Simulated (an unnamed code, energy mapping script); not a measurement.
# MnN in the zinc-blende structure: energy mapping under PBEsol+U (4.8 eV, AMF)

Wanted: the magnetic order of MnN in the zinc-blende structure, its couplings and an estimate of its ordering temperature, by PBEsol+U (4.8 eV, AMF).

Calculated with the unnamed code; PBEsol with U = 4.8 eV on Mn d, around mean field, ortho-atomic projectors, k-point spacing 0.55 1/Å, double counting around the mean field, starting moments of 0.5 μB; plane waves, U on orthogonalised atomic orbitals unless named otherwise, collinear spin, no spin–orbit coupling.

**1. Set-up**

The structure is cubic, space group F-43m (No. 216). Conventional cell: a = 4.699 Å, b = 4.699 Å, c = 4.699 Å, α = 90.00°, β = 90.00°, γ = 90.00°. Nearest to Mn lie 4 N at 2.03 Å. Nearest to N lie 4 Mn at 2.03 Å. zincblende prototype, lattice guessed from radii. Farther neighbours and most contacts between anions are not listed.

Structure file:

```cif
data_structure
_symmetry_space_group_name_H-M 'F-43m'
_symmetry_Int_Tables_number 216
_cell_length_a 4.6992
_cell_length_b 4.6992
_cell_length_c 4.6992
_cell_angle_alpha 90.000
_cell_angle_beta 90.000
_cell_angle_gamma 90.000
_cell_volume 103.77
loop_
_atom_site_label
_atom_site_type_symbol
_atom_site_symmetry_multiplicity
_atom_site_Wyckoff_symbol
_atom_site_fract_x
_atom_site_fract_y
_atom_site_fract_z
_atom_site_occupancy
Mn1 Mn 4 a 0.00000 0.00000 0.00000 1
N1 N 4 d 0.25000 0.25000 0.75000 1
```

This cell was built for the study (zincblende prototype, lattice guessed from radii), not taken from an experiment; the compound need not form in this structure.

The cell was relaxed beforehand in the unnamed code under PBE with U = 4 eV on Mn d, ortho-atomic projectors, from parallel moments.

The U corrects the self-interaction that lets semilocal functionals spread d and f electrons too far. Its value here is typed, not computed. Double counting around the mean field suits weakly correlated, itinerant shells better than the localised limit. Settings are also changed on purpose: k-point spacing 0.55 1/Å, double counting around the mean field, starting moments of 0.5 μB.

**2. Seed run in the crystal's own cell**

A corrected shell can settle in several orbital fillings. One parallel run, with an occupation width a fifth wider than the orders use, therefore is to supply the occupation matrices. All orders start from them.

input.yaml

```yaml
crystal:
  lattice:
    - [0.0, 2.349605873, 2.349605873]
    - [2.349605873, 0.0, 2.349605873]
    - [2.349605873, 2.349605873, 0.0]
  atoms:
    - { symbol: Mn, position: [0.0, 0.0, 0.0], spin: 0.5 }
    - { symbol: "N", position: [0.25, 0.25, 0.25] }
magnetization:
  spin_polarized: true
kpoints:
  mp_grid: { grid: [5, 5, 5] }
hamiltonian:
  xc: pbesol
  hubbard:
    sites: [{ species: Mn, l: d, u_eff: 4.8 }]
    double_counting: amf
    projectors: ortho-atomic
scf:
  occupations: { method: fermi_dirac, width: 0.06 }
output:
  eigenvalues: true
```

Started as:

```
> dft run input.yaml --threads 4 --pin off --max-ram 8192MiB --backend cpu --events-out ev --progress --plain --runs-dir out
```

Numbers of over 12 decimals in the logs are rounded to 6 here.

The log of the run:

```text
Engine: dft, aarch64-unknown-linux-gnu
Pseudopotentials: kind: paw
Pseudopotential: Mn, paw, valence charge 15, recommended cutoff 420 eV (normal), Mn.paw
Pseudopotential: N, paw, valence charge 5, recommended cutoff 420 eV (normal), N.paw
Functional definition: PBEsol
  exchange = pbesol_x
  correlation = pbesol_c
Crystal: 2 atoms, lattice volume = 25.943 Å³
Basis set: ecut = 420 eV, 531 PW (Γ)
Bands: 15, of which v1, the nominal top of the filled ones, is band 10 counted from 1 (9 counted from 0)
Symmetry: 24 space group operations
Space group: F-43m (ITA 216), of the structure as read, at distance tolerance 3.0e-5 Å
Magnetic group: BNS 216.74 (UNI 1576), of the structure as read, at distance tolerance 3.0e-5 Å
k-points: 10 of 125 (time reversal used)
Non-local potential: Mn, projectors of the file, l = 0: 3, l = 1: 2, l = 2: 3, l = 3: 1
Non-local potential: N, projectors of the file, l = 0: 2, l = 1: 2, l = 2: 1
PAW form: soft (Blöchl's): semilocal exchange-correlation on the pseudo side does not see the compensation charge
PAW frozen core: Mn, regenerated for the run's functional, and the local potential with it (the file was generated under x = pbe(κ = 0.804, μ = 0.219515), c = pbe(β = 0.066725))
PAW frozen core: N, regenerated for the run's functional, and the local potential with it (the file was generated under x = pbe(κ = 0.804, μ = 0.219515), c = pbe(β = 0.066725))
PAW one-centre angular grid: Mn, 590 points (default); XC on 64 Gauss nodes
PAW one-centre angular grid: N, 110 points (default); XC on 64 Gauss nodes
Initial density: superposition of atomic densities (chi_scale 0.1, normalization cell, long waves kept (reshape's long-wave potential 0.00 eV rms))
Starting moments: Σ|m| = 0.5 μB on 1 of 2 sites
Initial wavefunctions: pseudopotential atomic-orbital guess
Functional: x = pbesol(κ = 0.804, μ = 0.123457), c = pbesol(β = 0.046)
SCF iter   1: F=—  HF=-4247.316291 eV  |F-HF|=—  |Δ(HF+E_count)|=         —  Δρ=8.01e-2 (↑7.46e-2 ↓8.01e-2)  dr2=5.92e0  dr2_m=1.53e-2  M=0.304 μB ∫|m|=0.442 μB  β_m=0.30  ethr=3.10e-3  ⟨swp⟩=3.8  Hψ=1329  notcnv=0
preconditioner: auto → none  [metal: Δε(μ)=0.049 eV  Ē_g=8.681 eV  σ=0.060 eV  W_gap=0.20  n_scr=8 (ndim 8)  ℏωp=25.3 eV  f_vac=0.000  D(μ)=2.95/eV (n_scr^D=50)  sad-step TF]
SCF iter   2: F=—  HF=-4246.970289 eV  |F-HF|=—  |Δ(HF+E_count)|=   3.46e-1  Δρ=4.01e-2 (↑4.01e-2 ↓3.50e-2)  dr2=8.46e-1  dr2_m=7.74e-3  M=0.438 μB ∫|m|=0.496 μB  β_m=1.00  ethr=3.10e-3  ⟨swp⟩=4.0  Hψ=778  notcnv=0  defer=7
SCF iter   3: F=—  HF=-4247.053600 eV  |F-HF|=—  |Δ(HF+E_count)|=   8.33e-2  Δρ=2.70e-2 (↑2.70e-2 ↓2.49e-2)  dr2=1.84e-1  dr2_m=1.76e-2  M=0.302 μB ∫|m|=0.379 μB  β_m=0.30  ethr=3.10e-3  ⟨swp⟩=2.0  Hψ=536  notcnv=0  defer=6
[...]
Starting moments: Σ|m| = 5 μB on 1 of 2 sites
[...]
spin-set hold released at iteration 8 (site moments contracting): the magnetisation degrees of freedom join the quasi-Newton model from the next iteration; the mixer history was flushed
[...]
Symmetry: 6 space group operations
k-points: 19 of 125 (time reversal used)
[...]
eigensolver tolerance schedule: the retry pair's looser diagonalisation over-reported the residual by 963.36 of it (diagonalisation noise at 0.53 of the residual, at the tolerance the schedule requests for it); recorded, not acted on — ethr = c·dr2/N_el stays at c = 1.0e-1
[...]
an SCF from an earlier converged SCF that another search, or another magnetic order, replaced, along what its orbitals showed of its open shells (or to have them read), with 18 of the crystal's symmetry operations given up (19 k-points in place of 10), reached no lower state that the run goes on to. This is no proof of a minimum
SCF converged after 2 iterations
Stability not told: the SCF's own minimisation came to no verdict on its close; the lowest value that the minimisation read is 1.2e-2 (residual 7.7e-3): no lower mode is shown, and none is ruled out
Magnetization: -0.8798 μB (9.5601 up, 10.4399 down)
Absolute magnetization: 2.0869 μB (∫|ρ↑−ρ↓|, with the PAW one-centre terms)
Spin contamination: 1.3946 ħ² per cell (⟨S²⟩ above its minimum at these occupations)
Per-site moments (μB) at R_I (Å): [(-0.722326, 0.839363), (-0.029966, 0.839363)]
Free energy (F): -4248.596274 eV
Harris-Foulkes:  -4248.596274 eV  (|F-HF|=1.38e-9)
Internal energy: -4248.588415 eV  (E = F + TS)
E sigma→0 (E₀):  -4248.592344 eV
Entropy (-TS):   -0.007859 eV (-3.929 meV/atom)
Fermi energy:    9.632630 eV
--- Per-component energies (eV) ---
  E_band       = -313.402535
  E_kinetic    = 424.003679
  E_local      = -2428.098255  (includes V_loc(G=0)·N_el)
  E_nonlocal   = 290.439706
  E_hartree    = 968.122109
  E_xc         = -168.542658
  E_vxc        = -215.945974  (∫ρ·V_xc dr)
  E_hubbard    = -3.171035  (on-site DFT+U / exact-exchange correction)
  E_vhub       = -6.342059  (the Hubbard potential's part of the band-sum identity)
  E_paw        = -1391.082841  (= ΣΔE_a)
  E_vpaw       = -313.705903  (= ΣTr[D̂ρ^β])
  E_aug_tail   = 0.000078  (compensation charges beyond the density's cutoff)
  E_ewald      = -1940.456947
  E_core_change = 0.197749  (= ΣΔE_core)
  E_smearing   = -0.007859  (= −TS)
  E_closure    = 0.000000  (closes the sum)
  Σ components = -4248.596274   (vs F -4248.596274, Δ=0.00e0)
DFT+U double counting: amf (around mean field; hamiltonian.hubbard.double_counting)
--- Band table (eV; the first three rows and the last of 126) ---
  k-point 0 ↑: bands = [... 6 lower, 4.7216, 6.5694, 8.9551, 11.7582, 12.1528, 12.3115, 13.5444, 14.1692, ... 1 higher]
  k-point 1 ↑: bands = [... 6 lower, 4.7058, 6.5370, 8.4494, 11.3325, 12.0270, 12.7067, 13.8223, 14.0230, ... 1 higher]
  k-point 2 ↑: bands = [... 6 lower, 4.8645, 6.6775, 7.4564, 10.7753, 11.5873, 12.1241, 13.2746, 16.2035, ... 1 higher]
  k-point 62 ↓: bands = [... 6 lower, 5.2972, 5.8929, 7.5270, 7.8972, 9.6055, 11.9538, 12.9868, 17.7232, ... 1 higher]
Occupation matrices written to <dir>
```

Elapsed: 31 s, on 4 threads of Arm Neoverse V1, shared host; peak memory 0.39 GiB.

The run finished with changed settings (spacing = 0.55, dc = "amf" and start = 0.5); it serves as a test.

**3. Order 1: parallel, cell A of 4 atoms**

The parallel order is the zero of energy for this cell and mesh.

input.yaml

```yaml
crystal:
  lattice:
    - [0.0, -2.349605873, -2.349605873]
    - [0.0, 2.349605873, -2.349605873]
    - [4.699211746, 0.0, 0.0]
  atoms:
    - { symbol: Mn, position: [0.5, 0.5, 0.5], spin: 0.5 }
    - { symbol: Mn, position: [0.0, 0.0, 0.0], spin: 0.5 }
    - { symbol: "N", position: [0.0, 0.5, 0.75] }
    - { symbol: "N", position: [0.5, 0.0, 0.25] }
magnetization:
  spin_polarized: true
kpoints:
  mp_grid: { grid: [4, 4, 3] }
hamiltonian:
  xc: pbesol
  hubbard:
    sites:
      - { species: Mn, l: d, u_eff: 4.8 }
      - { site: 0, l: d, u_eff: 4.8, starting_ns: [{ spin: up, occupation_matrix: mn1_major }, { spin: down, occupation_matrix: mn1_minor }] }
      - { site: 1, l: d, u_eff: 4.8, starting_ns: [{ spin: up, occupation_matrix: mn1_major }, { spin: down, occupation_matrix: mn1_minor }] }
    double_counting: amf
    projectors: ortho-atomic
    occupation_matrices:
      mn1_major:
        matrix:
          - [0.78, 0.019, 0.211, 0.112, 0.235]
          - [0.019, 0.516, 0.213, 0.033, -0.213]
          - [0.211, 0.213, 0.458, -0.15, -0.022]
          - [0.112, 0.033, -0.15, 0.91, -0.107]
          - [0.235, -0.213, -0.022, -0.107, 0.458]
      mn1_minor:
        matrix:
          - [0.498, -0.019, -0.213, -0.239, -0.243]
          - [-0.019, 0.445, -0.219, -0.033, 0.219]
          - [-0.213, -0.219, 0.563, 0.158, -0.031]
          - [-0.239, -0.033, 0.158, 0.222, 0.105]
          - [-0.243, 0.219, -0.031, 0.105, 0.563]
scf:
  occupations: { method: fermi_dirac, width: 0.05 }
output:
  eigenvalues: true
```

The log of the run:

```text
Warning: crystal.symmetry: narrowed to the stabiliser of the occupation matrices — unitary ops 16 → 2; lowered by the specified shells (site 0, l: d), (site 1, l: d); largest admitted image defect 4.4e-16, smallest excluded 4.1e-1 — at a splitting's scale: the group the occupation matrices' own texture admits
[...]
Crystal: 4 atoms, lattice volume = 51.885 Å³
Basis set: ecut = 420 eV, 1023 PW (Γ)
Bands: 25, of which v1, the nominal top of the filled ones, is band 20 counted from 1 (19 counted from 0)
Symmetry: 2 space group operations
k-points: 26 of 48 (time reversal used)
[...]
Starting moments: Σ|m| = 1 μB on 2 of 4 sites
[...]
SCF iter   1: F=—  HF=-8495.511966 eV  |F-HF|=—  |Δ(HF+E_count)|=         —  Δρ=7.93e-2 (↑7.93e-2 ↓7.05e-2)  dr2=3.56e0  dr2_m=1.65e0  M=1.406 μB ∫|m|=2.652 μB  β_m=1.00  ethr=3.10e-3  ⟨swp⟩=3.8  Hψ=4495  notcnv=0
[...]
spin=Collinear: Kerker preconditioning applied to the charge; magnetization (m = ρ↑ − ρ↓) channel mixes plain (no charge-response kernel on spin).
SCF iter   2: F=—  HF=-8496.097627 eV  |F-HF|=—  |Δ(HF+E_count)|=   5.86e-1  Δρ=2.48e-2 (↑2.45e-2 ↓2.48e-2)  dr2=7.97e-1  dr2_m=6.43e-2  M=1.518 μB ∫|m|=3.066 μB  β_m=1.00  ethr=3.10e-3  ⟨swp⟩=3.0  Hψ=3030  notcnv=0
[...]
SCF iter  38: F=—  HF=-8497.185928 eV  |F-HF|=—  |Δ(HF+E_count)|=   1.04e-5  Δρ=9.50e-5 (↑6.42e-5 ↓9.50e-5)  dr2=8.97e-7  dr2_m=2.75e-6  M=1.494 μB ∫|m|=3.244 μB  ethr=4.27e-10  ⟨swp⟩=3.2  Hψ=4498  notcnv=0
[...]
iteration 38: the SCF's residuals had fallen too slowly under its mixing. It goes on by minimising its free energy, and can end on another state than longer mixing would; under `scf.algorithm: density_mixing` no SCF does so, but by `scf.convergence.dm_fallback`
SCF iter  39: F=—  HF=-8497.186080 eV  |F-HF|=—  |Δ(HF+E_count)|=   1.51e-4  Δρ=1.17e-4 (↑1.17e-4 ↓9.80e-5)  dr2=1.89e-6  dr2_m=4.53e-6  M=1.501 μB ∫|m|=3.247 μB  ethr=4.27e-10  ⟨swp⟩=2.8  Hψ=9926  notcnv=0
[...]
SCF iter  49: F=-8497.203739 eV  HF=-8497.203739 eV  |F-HF|=7.16e-9  |Δ(HF+E_count)|=  4.00e-11  Δρ=6.27e-6 (↑6.27e-6 ↓5.99e-6)  dr2=1.91e-8  dr2_m=8.64e-9  M=1.778 μB ∫|m|=3.379 μB  ethr=4.79e-11  ⟨swp⟩=1.7  Hψ=5215  notcnv=0
SCF 1 converged in 49 iterations: F = -8497.203739 eV  dr2 = 1.91e-8
[...]
WARN: hamiltonian.hubbard: on 4 of 4 specified blocks the occupation matrix of this SCF's result fails the test of the specified filling. At site 0 ↑ (sites count from 0 in the list of atoms of the cell that this SCF solves) the least filled combination of the orbitals specified full has occupation 0.683, and the fullest combination of the orbitals specified empty has occupation 0.327; the filling counts as kept wher [...]
SCF converged after 49 iterations
[...]
Magnetization: 1.7782 μB (20.8891 up, 19.1109 down)
Absolute magnetization: 4.2021 μB (∫|ρ↑−ρ↓|, with the PAW one-centre terms)
[...]
Per-site moments (μB) at R_I (Å): [(0.732494, 0.839363), (0.732494, 0.839363), (0.026999, 0.839363), (0.026999, 0.839363)]
Free energy (F): -8497.203739 eV
[...]
Internal energy: -8497.190487 eV  (E = F + TS)
E sigma→0 (E₀):  -8497.197113 eV
Entropy (-TS):   -0.013252 eV (-3.313 meV/atom)
Fermi energy:    9.731855 eV
[...]
DFT+U double counting: amf (around mean field; hamiltonian.hubbard.double_counting)
--- Specified on-site occupations, and those of the state reported ---
  electrons in the specified blocks: 10.8260 specified, 10.8154 found
  site 0 (l=d) ↓: largest change of an orbital's occupation 0.3791; electrons 2.2910 specified, 2.2823 found; spectral distance 0.0082
[...]
site 0 (l=d) ↑: largest change of an orbital's occupation 0.3160; electrons 3.1220 specified, 3.1254 found; spectral distance 0.0115
[...]
--- Band table (eV; the first three rows and the last of 52) ---
  k-point 0 ↑: bands = [... 16 lower, 6.7211, 7.0651, 7.6760, 8.8264, 9.1422, 11.2292, 12.0413, 12.2637, ... 1 higher]
  k-point 1 ↑: bands = [... 16 lower, 6.7864, 6.9555, 7.7778, 8.3068, 10.1112, 11.6074, 12.1732, 12.8534, ... 1 higher]
  k-point 2 ↑: bands = [... 16 lower, 6.2343, 6.7947, 7.5600, 8.2517, 9.8222, 11.4313, 11.9951, 12.0874, ... 1 higher]
  k-point 25 ↓: bands = [... 16 lower, 7.5622, 7.6286, 7.6959, 7.7823, 11.2601, 11.3268, 11.5393, 11.5423, ... 1 higher]
Occupation matrices written to <dir>
```

The job ended after 39 s (4 threads; peak memory 0.47 GiB; 2.5 min of CPU time).

The run ends ferromagnetic.

**4. Run 2 (compensated +−; cell A, 4 atoms)**

This order reverses 8 of the 12 neighbours at 3.32 Å, 0 of the 6 neighbours at 4.70 Å and 16 of the 24 neighbours at 5.75 Å, counted for an average magnetic atom.

input.yaml, as its differences from that of step 3:

```diff
@@ -7,3 +7,3 @@
     - { symbol: Mn, position: [0.5, 0.5, 0.5], spin: 0.5 }
-    - { symbol: Mn, position: [0.0, 0.0, 0.0], spin: 0.5 }
+    - { symbol: Mn, position: [0.0, 0.0, 0.0], spin: -0.5 }
     - { symbol: "N", position: [0.0, 0.5, 0.75] }
@@ -20,3 +20,3 @@
       - { site: 0, l: d, u_eff: 4.8, starting_ns: [{ spin: up, occupation_matrix: mn1_major }, { spin: down, occupation_matrix: mn1_minor }] }
-      - { site: 1, l: d, u_eff: 4.8, starting_ns: [{ spin: up, occupation_matrix: mn1_major }, { spin: down, occupation_matrix: mn1_minor }] }
+      - { site: 1, l: d, u_eff: 4.8, starting_ns: [{ spin: up, occupation_matrix: mn1_minor }, { spin: down, occupation_matrix: mn1_major }] }
     double_counting: amf
```

The log of the run:

```text
[...]
Crystal: 4 atoms, lattice volume = 51.885 Å³
Basis set: ecut = 420 eV, 1023 PW (Γ)
Bands: 25, of which v1, the nominal top of the filled ones, is band 20 counted from 1 (19 counted from 0)
Symmetry: 1 space group operations
k-points: 26 of 48 (time reversal used)
[...]
Starting moments: Σ|m| = 1 μB on 2 of 4 sites
[...]
SCF iter   1: F=—  HF=-8495.127305 eV  |F-HF|=—  |Δ(HF+E_count)|=         —  Δρ=7.62e-2 (↑7.62e-2 ↓7.62e-2)  dr2=3.90e0  dr2_m=1.64e0  M=0.000 μB ∫|m|=2.622 μB  β_m=1.00  ethr=3.10e-3  ⟨swp⟩=3.8  Hψ=2272  notcnv=0
[...]
SCF iter  67: F=-8496.972310 eV  HF=-8496.972310 eV  |F-HF|=3.17e-9  |Δ(HF+E_count)|=  1.82e-11  Δρ=2.98e-6 (↑2.98e-6 ↓2.98e-6)  dr2=6.42e-9  dr2_m=2.01e-9  M=0.000 μB ∫|m|=2.867 μB  ethr=1.61e-11  ⟨swp⟩=2.0  Hψ=2504  notcnv=0
SCF 1 converged in 67 iterations: F = -8496.972310 eV  dr2 = 6.42e-9
[...]
SCF converged after 67 iterations
[...]
Magnetization: 0.0000 μB (20.0000 up, 20.0000 down)
Absolute magnetization: 3.8372 μB (∫|ρ↑−ρ↓|, with the PAW one-centre terms)
[...]
Per-site moments (μB) at R_I (Å): [(0.476053, 0.839363), (-0.476053, 0.839363), (5.794159579454995e-7, 0.839363), (-5.794159579451844e-7, 0.839363)]
Free energy (F): -8496.972310 eV
[...]
Internal energy: -8496.958073 eV  (E = F + TS)
E sigma→0 (E₀):  -8496.965192 eV
Entropy (-TS):   -0.014237 eV (-3.559 meV/atom)
Fermi energy:    9.859635 eV
[...]
DFT+U double counting: amf (around mean field; hamiltonian.hubbard.double_counting)
--- Specified on-site occupations, and those of the state reported ---
  electrons in the specified blocks: 10.8260 specified, 10.8056 found
[...]
--- Band table (eV; the first three rows and the last of 52) ---
  k-point 0 ↑: bands = [... 16 lower, 7.0285, 7.5151, 8.6723, 10.1128, 10.1521, 12.0819, 12.2730, 12.4019, ... 1 higher]
  k-point 1 ↑: bands = [... 16 lower, 6.8309, 7.2039, 9.1505, 10.6258, 10.6557, 12.2646, 12.5806, 12.8121, ... 1 higher]
  k-point 2 ↑: bands = [... 16 lower, 7.3693, 7.6381, 8.6344, 9.3999, 10.0489, 12.3712, 12.4516, 12.6696, ... 1 higher]
  k-point 25 ↓: bands = [... 16 lower, 6.6927, 7.5792, 7.6744, 7.7353, 9.4719, 11.1112, 11.1504, 11.5543, ... 1 higher]
Occupation matrices written to <dir>
```

Wall time 23 s (4 threads); peak memory 0.4 GiB.

The run ends antiferromagnetic, 115.96 meV a magnetic atom above the parallel order of its cell (energies taken at zero occupation width, not the printed F).

**5. Order 3: parallel, cell B of 4 atoms**

The parallel order again, as the reference for this cell.

This run holds the same structure in another cell (c 4.699 → 5.755 Å, α 90.0 → 73.2°, β 90.0 → 73.2°, γ 90.0 → 60.0°).

input.yaml, as its differences from that of step 4:

```diff
@@ -3,9 +3,9 @@
     - [0.0, -2.349605873, -2.349605873]
-    - [0.0, 2.349605873, -2.349605873]
-    - [4.699211746, 0.0, 0.0]
+    - [-2.349605873, 0.0, -2.349605873]
+    - [2.349605873, 2.349605873, -4.699211746]
   atoms:
     - { symbol: Mn, position: [0.5, 0.5, 0.5], spin: 0.5 }
-    - { symbol: Mn, position: [0.0, 0.0, 0.0], spin: -0.5 }
-    - { symbol: "N", position: [0.0, 0.5, 0.75] }
-    - { symbol: "N", position: [0.5, 0.0, 0.25] }
+    - { symbol: Mn, position: [0.0, 0.0, 0.0], spin: 0.5 }
+    - { symbol: "N", position: [0.125, 0.125, 0.625] }
+    - { symbol: "N", position: [0.625, 0.625, 0.125] }
 magnetization:
@@ -13,3 +13,3 @@
 kpoints:
-  mp_grid: { grid: [4, 4, 3] }
+  mp_grid: { grid: [5, 5, 5] }
 hamiltonian:
@@ -20,3 +20,3 @@
       - { site: 0, l: d, u_eff: 4.8, starting_ns: [{ spin: up, occupation_matrix: mn1_major }, { spin: down, occupation_matrix: mn1_minor }] }
-      - { site: 1, l: d, u_eff: 4.8, starting_ns: [{ spin: up, occupation_matrix: mn1_minor }, { spin: down, occupation_matrix: mn1_major }] }
+      - { site: 1, l: d, u_eff: 4.8, starting_ns: [{ spin: up, occupation_matrix: mn1_major }, { spin: down, occupation_matrix: mn1_minor }] }
     double_counting: amf
```

The log of the run:

```text
[...]
Crystal: 4 atoms, lattice volume = 51.885 Å³
Basis set: ecut = 420 eV, 1033 PW (Γ)
Bands: 25, of which v1, the nominal top of the filled ones, is band 20 counted from 1 (19 counted from 0)
Symmetry: 2 space group operations
k-points: 63 of 125 (time reversal used)
[...]
Starting moments: Σ|m| = 1 μB on 2 of 4 sites
[...]
k-point 1 ↑: bands = [... 16 lower, 6.8302, 7.3229, 7.6825, 8.6122, 10.9573, 12.0355, 12.1186, 12.5903, ... 1 higher]
  k-point 2 ↑: bands = [... 16 lower, 6.9139, 7.1216, 7.9843, 8.3220, 11.2535, 11.6936, 12.5545, 12.9843, ... 1 higher]
  k-point 62 ↓: bands = [... 16 lower, 6.7487, 7.8310, 8.4269, 9.3869, 11.1722, 11.4521, 11.6703, 11.9028, ... 1 higher]
Occupation matrices written to <dir>
[key lines of the parts left out:]
SCF converged after 29 iterations
Magnetization: 1.6828 μB (20.8414 up, 19.1586 down)
Free energy (F): -8497.190724 eV
Fermi energy:    9.654851 eV
```

Run time: 18 s. Hardware: 4 threads; peak memory 0.44 GiB; 70 s of CPU time.

The run ends ferromagnetic. For each magnetic atom its energy differs from the parallel run of the first cell by 6.14 meV, an error that one common reference would have brought in.

(Continued in part 2 of 3.)

[Logs and program files are shortened in this print: banners, set-up blocks, solver, clock and traceback lines can be left out without a mark of their own.]

[Logs are printed without paths, hosts, clocks, repeated set-up lines and the standing remarks that a program may print on its own settings, such as how far it seeks lower states.]

[Hosts, paths, dates, database ids (printed as entryN), source tags and the programs' standing remarks are cut or masked in the printed files.]

[Where a cell is said to come from a database of computed structures, the database is the Materials Project.]
